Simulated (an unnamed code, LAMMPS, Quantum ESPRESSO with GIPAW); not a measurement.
# Melt-quench, DFT and GIPAW on a model phosphosilicate glass, part 3 of 3

LAMMPS, the unnamed code and Quantum ESPRESSO with GIPAW; PBE.

So far. Step 3 (Electric field gradients): Electrostatic potential energy in the bc plane at fractional x = 0.872, with atoms of P and Si and O within 0.2 Å of it. With pseudopotentials it is smooth inside the atoms' cores, unlike the true potential.

## (5) Magnetic response

Level of this step: DFT, PBE, plane-wave PAW (pslibrary 1.0.0 recipes), scalar-relativistic, GIPAW shieldings (Quantum ESPRESSO with GIPAW).

Linear response to a magnetic field of long wavelength gives the induced current, and from it the shielding tensor of every atom at once.

The input, nmr.in:

```
&inputgipaw
  job = 'nmr'
  prefix = 'x'
  tmp_dir = './tmp/'
  restart_mode = 'from_scratch'
  verbosity = 'low'
  q_gipaw = 0.01
  spline_ps = .true.
  conv_threshold = 1.0d-12
  use_nmr_macroscopic_shape = .false.
  pawproj(1) = .true.
  pawproj(2) = .true.
  pawproj(3) = .true.
/
```

Run with:

```
$ mpirun -np 8 gipaw.x -in nmr.in > nmr.out
```

The log of the run:

```text
[banner, memory and clock lines left out]
[a note of our patched build left out]

     Parallelizing q-star over 1 images

     IMPORTANT: XC functional enforced from input :
     Exchange-correlation= PBE
                           (   1   4   3   4   0   0   0)
     Any further DFT definition will be discarded
     Please, verify this is what you really want

     Check: negative core charge=   -0.000003
[...]
alpha_pv=     45.2548 eV

     spline_ps is .false., expect some extrapolation errors

     q-space interpolation up to    60.00 Rydberg

     GIPAW job: nmr
     NMR macroscopic correction: no
[...]
Computing the magnetic susceptibility     isolve=0    ethr=  0.1000E-11
     Starting from scratch
     k-point #    1 of     1      pool #  1

     End of magnetic susceptibility calculation

     f-sum rule (1st term):
          -219.8407          0.1648          0.1246
             0.1636       -219.8329          0.1287
             0.1149          0.1257       -219.7720

     f-sum rule (2nd term):
            -5.3106         -0.0092          0.0058
            -0.0087         -5.3074         -0.0026
             0.0053         -0.0011         -5.3061

     f-sum rule (should be  -225.0377):
          -225.1513          0.1556          0.1304
             0.1549       -225.1402          0.1261
             0.1203          0.1246       -225.0781

[... susceptibilities left out ...]
     Contributions to the NMR chemical shifts: -------------------------------

     Macroscopic shape contribution in ppm:                    0.00
             0.0000          0.0000          0.0000
             0.0000          0.0000          0.0000
             0.0000          0.0000          0.0000

     Core contribution in ppm:

     Atom  1  P   pos: (  0.470839  0.561535  0.650504)  core sigma:         908.79
     Atom  2  P   pos: (  0.896880  0.757805  0.055818)  core sigma:         908.79
     Atom  3  P   pos: (  0.701050  0.276295  0.106280)  core sigma:         908.79
     Atom  4  P   pos: (  0.818739  0.571709  0.557730)  core sigma:         908.79
     Atom  5  P   pos: (  1.016277  0.318086  0.692934)  core sigma:         908.79
     Atom  6  P   pos: (  0.216952  0.650912  0.219337)  core sigma:         908.79
     Atom  7  Si  pos: (  0.939421  0.907718  0.677587)  core sigma:         837.79
     Atom  8  Si  pos: (  0.236308  0.374552  0.449578)  core sigma:         837.79
     Atom  9  Si  pos: (  0.300689  0.887513  0.647594)  core sigma:         837.79
     Atom 10  Si  pos: (  0.238034  0.069463  0.297454)  core sigma:         837.79
     Atom 11  Si  pos: (  0.871528  0.054840  0.310502)  core sigma:         837.79
     Atom 12  Si  pos: (  0.473411  0.970836  0.018544)  core sigma:         837.79
     Atom 13  Si  pos: (  0.562713  0.602567  0.054874)  core sigma:         837.79
     Atom 14  O   pos: (  0.354532  0.592001  0.118684)  core sigma:         271.07
     Atom 15  O   pos: (  0.300935  0.260930  0.316278)  core sigma:         271.07
     Atom 16  O   pos: (  0.873170  0.570353  0.393594)  core sigma:         271.07
     Atom 17  O   pos: (  0.587702  0.156895  0.015176)  core sigma:         271.07
     Atom 18  O   pos: (  0.369543  0.424257  0.588493)  core sigma:         271.07
[...]
Atom 42  O   pos: (  0.854595  0.418774  0.662051)  core sigma:         271.07

     Bare contribution in ppm:

     Atom  1  P   pos: (  0.470839  0.561535  0.650504)  bare sigma:         -37.85
[...]
Atom  2  P   pos: (  0.896880  0.757805  0.055818)  bare sigma:         -37.96
[...]
Atom  3  P   pos: (  0.701050  0.276295  0.106280)  bare sigma:         -37.33
[...]
Atom  4  P   pos: (  0.818739  0.571709  0.557730)  bare sigma:         -36.99
[...]
Atom  5  P   pos: (  1.016277  0.318086  0.692934)  bare sigma:         -36.08
[...]
Atom 18  O   pos: (  0.369543  0.424257  0.588493)  Total sigma:         175.49
[...]
O      18    anisotropy:     84.61    eta:    0.1478
[...]
Atom 19  O   pos: (  0.088282  0.305161  0.549317)  Total sigma:         152.04
[...]
O      19    anisotropy:     85.90    eta:    0.1716
[...]
Atom 20  O   pos: (  0.373884  0.013538  0.781981)  Total sigma:         216.13
[...]
O      20    anisotropy:     84.17    eta:    0.1684
[...]
Atom 21  O   pos: (  0.730769  0.186563  0.271696)  Total sigma:         149.57
[...]
O      21    anisotropy:    112.00    eta:    0.3680
[...]
Atom 22  O   pos: (  0.045159  0.100444  0.298348)  Total sigma:         194.73
[...]
O      22    anisotropy:     72.65    eta:    0.2701
[...]
Atom 23  O   pos: (  0.625601  0.550055  0.553623)  Total sigma:         131.83
[...]
O      23    anisotropy:    121.63    eta:    0.1173
[...]
Atom 24  O   pos: (  0.123708  0.830714  0.689920)  Total sigma:         197.15
[...]
O      24    anisotropy:     90.99    eta:    0.3505
[...]
Atom 25  O   pos: (  0.307925  0.034027  0.481223)  Total sigma:         176.67
[...]
O      25    anisotropy:     89.75    eta:    0.7604
[...]
Atom 26  O   pos: (  0.813897  0.319694  0.978272)  Total sigma:         113.71
[...]
O      26    anisotropy:     79.56    eta:    0.4836
[...]
Atom 27  O   pos: (  0.184847  0.537701  0.359813)  Total sigma:         157.29
[...]
O      27    anisotropy:     85.68    eta:    0.2456
[...]
Atom 28  O   pos: (  0.843787 -0.000338  0.490713)  Total sigma:         179.08
[...]
O      28    anisotropy:     97.31    eta:    0.7298
[...]
Atom 29  O   pos: (  0.123972  0.372435  0.842165)  Total sigma:         127.91
[...]
O      29    anisotropy:     74.95    eta:    0.3279
[...]
Atom 30  O   pos: (  0.228303  0.809292  0.297772)  Total sigma:         123.34
[...]
O      30    anisotropy:     92.64    eta:    0.5719
[...]
Atom 31  O   pos: (  0.957872  0.147388  0.715277)  Total sigma:         143.62
[...]
O      31    anisotropy:    108.89    eta:    0.2387
[...]
Atom 32  O   pos: (  0.397153  0.719837  0.606251)  Total sigma:         170.23
[...]
O      32    anisotropy:     93.57    eta:    0.1581
[...]
Atom 33  O   pos: (  0.856478  0.854232  0.205739)  Total sigma:         163.14
[...]
O      33    anisotropy:     78.43    eta:    0.3627
[...]
Atom 34  O   pos: (  0.495830  0.547023  0.828176)  Total sigma:         176.65
[...]
O      34    anisotropy:    100.33    eta:    0.1048
[...]
Atom 35  O   pos: (  0.548973  0.799230  0.067290)  Total sigma:         157.74
[...]
O      35    anisotropy:   -110.70    eta:    0.6526
[...]
Atom 36  O   pos: (  0.887713  0.887739  0.879644)  Total sigma:         128.41
[...]
O      36    anisotropy:    101.50    eta:    0.4982
[...]
Atom 37  O   pos: (  0.847520  0.716070  0.664187)  Total sigma:         126.88
[...]
O      37    anisotropy:    122.97    eta:    0.4011
[...]
Atom 38  O   pos: (  0.310823  0.056428  0.116540)  Total sigma:         181.39
[...]
O      38    anisotropy:     62.74    eta:    0.9751
[...]
Atom 39  O   pos: (  0.772917  0.629824  0.030600)  Total sigma:         127.16
[...]
O      39    anisotropy:    -93.64    eta:    0.8013
[...]
Atom 40  O   pos: (  0.594482  0.427259  0.149840)  Total sigma:         132.97
[...]
O      40    anisotropy:     98.18    eta:    0.3493
[...]
Atom 41  O   pos: (  0.061531  0.648126  0.109286)  Total sigma:         135.74
[...]
O      41    anisotropy:    106.16    eta:    0.2206
[...]
Atom 42  O   pos: (  0.854595  0.418774  0.662051)  Total sigma:         104.14
[...]
O      42    anisotropy:    103.00    eta:    0.2083
[...]
```

This build of gipaw.x prints that it isn't audited and that its numbers are no references by themselves.

The f-sum rule, a check on cutoff and mesh, is missed by at most 0.11 electrons on its diagonal, or 0.003 an atom. Its off-diagonal terms don't vanish on a single k-point.

## (6) NMR parameters atom by atom

A spectrum shows classes of sites and no single atoms, so each atom is labelled by its neighbours.

Shifts follow from reference lines fitted to measured solids with this functional and these files. 17O: δ = (262.5 − σ) / 1.175, zero at liquid water, fitted to 6 measured sites in Al2O3, Li2SO4·H2O, MgO and SiO2, with a scatter of 5.3 ppm (standard error over the points kept). Those crystals were relaxed in atoms and cell by the unnamed code on the PAW set used for this model (soft_2). The σ that goes into the line is σ_iso plus the shape term of a spherical sample, 7.7 ppm here. Of the shifts, some of 17O (fitted from -8 to 109 ppm) lie beyond the fitted range, where the error can exceed the scatter.

The shieldings hold no macroscopic shape term. Neighbours count within bond cut-offs, each next neighbour once, also across a shared edge; Qn counts bridges to any network cation, and angles are those at anions between two network cations; modifiers count anions within a fixed reach (Li 2.6, Na and Ca 3.0, Sr 3.2, Ba 3.4, K 3.45 Å to O), and bonds to H stay out of an anion's mean; (×n) marks like atoms. Qn is a tetrahedron with n bridging anions; a number in brackets is a coordination number. C_Q is for 17O.

| atom | surroundings | further | mean bond (Å) | bridge angle (°) | σ_iso (ppm) | span (ppm) | δ_iso (ppm) | C_Q (MHz) | η_Q |
| --- | --- | --- | --- | --- | --- | --- | --- | --- | --- |
| P1 | Q4 | next 1 P, 3 Si | 1.533 | 149 | 343.6 | 34.5 | - | - | - |
| P2 | Q4 | next 1 P, 3 Si | 1.555 | 143 | 330.1 | 99.9 | - | - | - |
| P3 | Q3 | next 3 Si | 1.569 | 137 | 321.6 | 263.6 | - | - | - |
| P4 | Q3 | next 2 P, 1 Si | 1.560 | 141 | 327.5 | 297.3 | - | - | - |
| P5 | Q3 | next 1 P, 2 Si | 1.561 | 144 | 336.8 | 320.6 | - | - | - |
| P6 | Q4 | next 1 P, 3 Si | 1.547 | 148 | 341.6 | 110.3 | - | - | - |
| Si7 | Si[5] | next 3 P, 2 Si | 1.731 | 148 | 481.8 | 119.4 | - | - | - |
| Si8 | Q4 | next 3 P, 1 Si | 1.629 | 138 | 437.4 | 115.2 | - | - | - |
| Si9 | Q4 | next 1 P, 3 Si | 1.623 | 148 | 441.5 | 89.3 | - | - | - |
| Si10 | Si[5] | next 1 P, 4 Si | 1.714 | 144 | 472.3 | 129.7 | - | - | - |
| Si11 | Q4 | next 2 P, 2 Si | 1.640 | 143 | 442.1 | 76.4 | - | - | - |
| Si12 | Q4 | next 1 P, 3 Si | 1.626 | 152 | 449.8 | 39.9 | - | - | - |
| Si13 | Si[5] | next 4 P, 1 Si | 1.747 | 146 | 480.5 | 113.2 | - | - | - |
| O14 | bridging P-O-Si | - | 1.686 | 151 | 129.0 | - | 107.0 | -8.38 | 0.23 |
| O15 | bridging Si-O-Si | - | 1.646 | 122 | 167.7 | - | 74.1 | -5.06 | 0.64 |
| O16 | non-bridging P-O | - | 1.463 | - | 127.2 | - | 108.5 | -4.70 | 0.24 |
| O17 | bridging P-O-Si | - | 1.618 | 153 | 164.8 | - | 76.5 | -8.27 | 0.12 |
| O18 | bridging P-O-Si | - | 1.609 | 143 | 175.5 | - | 67.4 | -8.00 | 0.24 |
| O19 | bridging P-O-Si | - | 1.615 | 141 | 152.0 | - | 87.4 | -7.58 | 0.12 |
| O20 | bridging Si-O-Si | - | 1.619 | 152 | 216.1 | - | 32.9 | -6.24 | 0.08 |
| O21 | bridging P-O-Si | - | 1.638 | 127 | 149.6 | - | 89.5 | -7.40 | 0.40 |
| O22 | bridging Si-O-Si | - | 1.626 | 149 | 194.7 | - | 51.1 | -6.54 | 0.22 |
| O23 | bridging P-O-P | - | 1.597 | 145 | 131.8 | - | 104.6 | -8.95 | 0.28 |
| O24 | bridging Si-O-Si | - | 1.630 | 144 | 197.2 | - | 49.0 | -6.17 | 0.19 |
| O25 | bridging Si-O-Si | - | 1.642 | 144 | 176.7 | - | 66.4 | -6.15 | 0.34 |
| O26 | non-bridging P-O | - | 1.463 | - | 113.7 | - | 120.0 | -4.68 | 0.13 |
| O27 | bridging P-O-Si | - | 1.593 | 146 | 157.3 | - | 82.9 | -8.12 | 0.13 |
| O28 | bridging Si-O-Si | - | 1.648 | 148 | 179.1 | - | 64.4 | -6.96 | 0.39 |
| O29 | non-bridging P-O | - | 1.466 | - | 127.9 | - | 107.9 | -4.85 | 0.15 |
| O30 | bridging P-O-Si | - | 1.680 | 156 | 123.3 | - | 111.8 | -7.33 | 0.11 |
| O31 | bridging P-O-Si | - | 1.643 | 157 | 143.6 | - | 94.6 | -8.74 | 0.19 |
| O32 | bridging P-O-Si | - | 1.599 | 153 | 170.2 | - | 71.9 | -7.75 | 0.10 |
| O33 | bridging P-O-Si | - | 1.616 | 150 | 163.1 | - | 78.0 | -8.40 | 0.06 |
| O34 | bridging P-O-Si | - | 1.613 | 156 | 176.6 | - | 66.5 | -8.41 | 0.11 |
| O35 | bridging Si-O-Si | - | 1.656 | 153 | 157.7 | - | 82.6 | -7.23 | 0.42 |
| O36 | bridging P-O-Si | - | 1.657 | 145 | 128.4 | - | 107.5 | -8.31 | 0.15 |
| O37 | bridging P-O-Si | - | 1.670 | 145 | 126.9 | - | 108.8 | -7.86 | 0.18 |
| O38 | bridging Si-O-Si | - | 1.623 | 148 | 181.4 | - | 62.4 | -6.21 | 0.70 |
| O39 | bridging P-O-Si | - | 1.664 | 139 | 127.2 | - | 108.6 | -8.21 | 0.18 |
| O40 | bridging P-O-Si | - | 1.658 | 132 | 133.0 | - | 103.6 | -8.69 | 0.37 |
| O41 | bridging P-O-P | - | 1.610 | 139 | 135.7 | - | 101.3 | -9.67 | 0.25 |
| O42 | bridging P-O-P | - | 1.614 | 132 | 104.1 | - | 128.2 | -8.72 | 0.48 |

Gathered by surroundings (P_Q = |C_Q| (1 + η²/3)^½):

| nucleus | surroundings | atoms | scale | mean (ppm) | range (ppm) | mean P_Q (MHz) |
| --- | --- | --- | --- | --- | --- | --- |
| 29Si | Q4 | 4 | σ_iso | 442.7 | 437.4 to 449.8 | - |
| 29Si | Si[5] | 3 | σ_iso | 478.2 | 472.3 to 481.8 | - |
| 31P | Q3 | 3 | σ_iso | 328.7 | 321.6 to 336.8 | - |
| 31P | Q4 | 3 | σ_iso | 338.4 | 330.1 to 343.6 | - |
| 17O | non-bridging P-O | 3 | δ_iso | 112.2 | 107.9 to 120.0 | 4.77 |
| 17O | bridging P-O-P | 3 | δ_iso | 111.3 | 101.3 to 128.2 | 9.30 |
| 17O | bridging P-O-Si | 15 | δ_iso | 90.8 | 66.5 to 111.8 | 8.15 |
| 17O | bridging Si-O-Si | 8 | δ_iso | 60.4 | 32.9 to 82.6 | 6.50 |

Simulated spectrum: 17O fast MAS, 11.7 T (67.6 MHz), central transition to second order, lines broadened by 8 ppm; rigid lattice, with dipolar and J couplings and satellite transitions left out.

```json
{"δ (ppm)": "163", "intensity": "0.00"}
{"δ (ppm)": "152", "intensity": "0.00"}
{"δ (ppm)": "140", "intensity": "0.00"}
{"δ (ppm)": "128", "intensity": "0.00"}
{"δ (ppm)": "116", "intensity": "0.04"}
{"δ (ppm)": "104", "intensity": "0.18"}
{"δ (ppm)": "92", "intensity": "0.37"}
{"δ (ppm)": "80", "intensity": "0.52"}
{"δ (ppm)": "68", "intensity": "0.64"}
{"δ (ppm)": "56", "intensity": "0.69"}
{"δ (ppm)": "44", "intensity": "0.89"}
{"δ (ppm)": "35", "intensity": "1.00"}
{"δ (ppm)": "32", "intensity": "0.99"}
{"δ (ppm)": "20", "intensity": "0.93"}
{"δ (ppm)": "8", "intensity": "0.89"}
{"δ (ppm)": "-4", "intensity": "0.82"}
{"δ (ppm)": "-16", "intensity": "0.79"}
{"δ (ppm)": "-28", "intensity": "0.74"}
{"δ (ppm)": "-40", "intensity": "0.59"}
{"δ (ppm)": "-52", "intensity": "0.47"}
{"δ (ppm)": "-64", "intensity": "0.32"}
{"δ (ppm)": "-76", "intensity": "0.22"}
{"δ (ppm)": "-88", "intensity": "0.11"}
{"δ (ppm)": "-100", "intensity": "0.07"}
{"δ (ppm)": "-112", "intensity": "0.06"}
{"δ (ppm)": "-124", "intensity": "0.04"}
{"δ (ppm)": "-136", "intensity": "0.03"}
{"δ (ppm)": "-148", "intensity": "0.02"}
{"δ (ppm)": "-160", "intensity": "0.01"}
{"δ (ppm)": "-172", "intensity": "0.00"}
{"δ (ppm)": "-184", "intensity": "0.00"}
{"δ (ppm)": "-196", "intensity": "0.00"}
{"δ (ppm)": "-208", "intensity": "0.00"}
{"δ (ppm)": "-220", "intensity": "0.00"}
{"δ (ppm)": "-231", "intensity": "0.00"}
{"δ (ppm)": "-243", "intensity": "0.00"}
{"δ (ppm)": "-254", "intensity": "0.00"}
```

Well-separated maxima, weaker and overlapping ones left out (ppm: height): 35: 1.00.

## (7) Result

One setting is changed on the same model to see how far the values hang on it.

Mean and r.m.s. change of σ_iso (ppm) by element against the run above.

| run | Si mean | Si r.m.s. | P mean | P r.m.s. | O mean | O r.m.s. |
| --- | --- | --- | --- | --- | --- | --- |
| cutoff 45 Ry | +0.0 | 0.0 | +0.0 | 0.0 | -0.2 | 0.2 |

## (8) Summary of results

| Property | Result |
| --- | --- |
| non-bridging anions per network cation | 0.23 |
| 29Si in Q4 | 4 atoms, mean σ_iso 442.7 ppm |
| 29Si, Si with 5 neighbours | 3 atoms, mean σ_iso 478.2 ppm |
| 31P in Q3 | 3 atoms, mean σ_iso 328.7 ppm |
| 31P in Q4 | 3 atoms, mean σ_iso 338.4 ppm |
| 17O, non-bridging P-O | 3 atoms, mean δ_iso 112.2 ppm, mean P_Q 4.77 MHz |
| 17O, bridging P-O-P | 3 atoms, mean δ_iso 111.3 ppm, mean P_Q 9.30 MHz |
| 17O, bridging P-O-Si | 15 atoms, mean δ_iso 90.8 ppm, mean P_Q 8.15 MHz |
| 17O, bridging Si-O-Si | 8 atoms, mean δ_iso 60.4 ppm, mean P_Q 6.50 MHz |

What this shows: The 42 atoms fall into 8 classes of surroundings; 29Si covers σ_iso 437.4 to 481.8 ppm over Q4 and Si[5]. The mean 31P shift (read from the shieldings) falls with the number of bridging anions, by 10 ppm per bridge from Q3 to Q4, the order on which Qn assignments rest. Non-bridging oxygens have smaller couplings than bridging ones (mean P_Q 4.8 against 7.8 MHz). Over the 15 sites of class bridging P-O-Si, δ_iso rises with the mean bond length, by 4.9 ppm for each 0.01 Å (correlation +0.90). The cell shrank by 2.5 % in volume. With cutoff 45 Ry the shieldings of O move most, by 0.2 ppm r.m.s. The shares of structural units belong to this one small cell, cooled at 20 K/ps, and are not those of a real glass. In tests on four oxide crystals this set-up gave field gradients 2 to 6 % above those of a second PAW code at oxygen, and 10 % below at Al in corundum. The response used a single k-point, (¼, ¼, ¼). In tests on three oxide cells of about 25 atoms that left errors of 1 to 3.5 ppm on Si and Al, under 1 ppm on B, Li and H and 5 to 12 ppm on O (r.m.s., against a shifted 2×2×2 mesh); other nuclei were not tested. Spans missed by up to 10 ppm on Si and Al and by tens of ppm on O, so none are given for anions.

[Banner, clock, file and message-heading lines were taken out of the pw.x and gipaw.x logs.]

[Logs are printed without paths, hosts, clocks, repeated set-up lines and the standing remarks that a program may print on its own settings, such as how far it seeks lower states.]

[Hosts, paths, dates, database ids (printed as entryN), source tags and the programs' standing remarks are cut or masked in the printed files.]

[Where a shifted k mesh is named, it is that of the shielding runs; field gradients and relaxations by the unnamed code can have run on the unshifted mesh.]

[This study's Quantum ESPRESSO runs used a patched development version (8.0dev).]
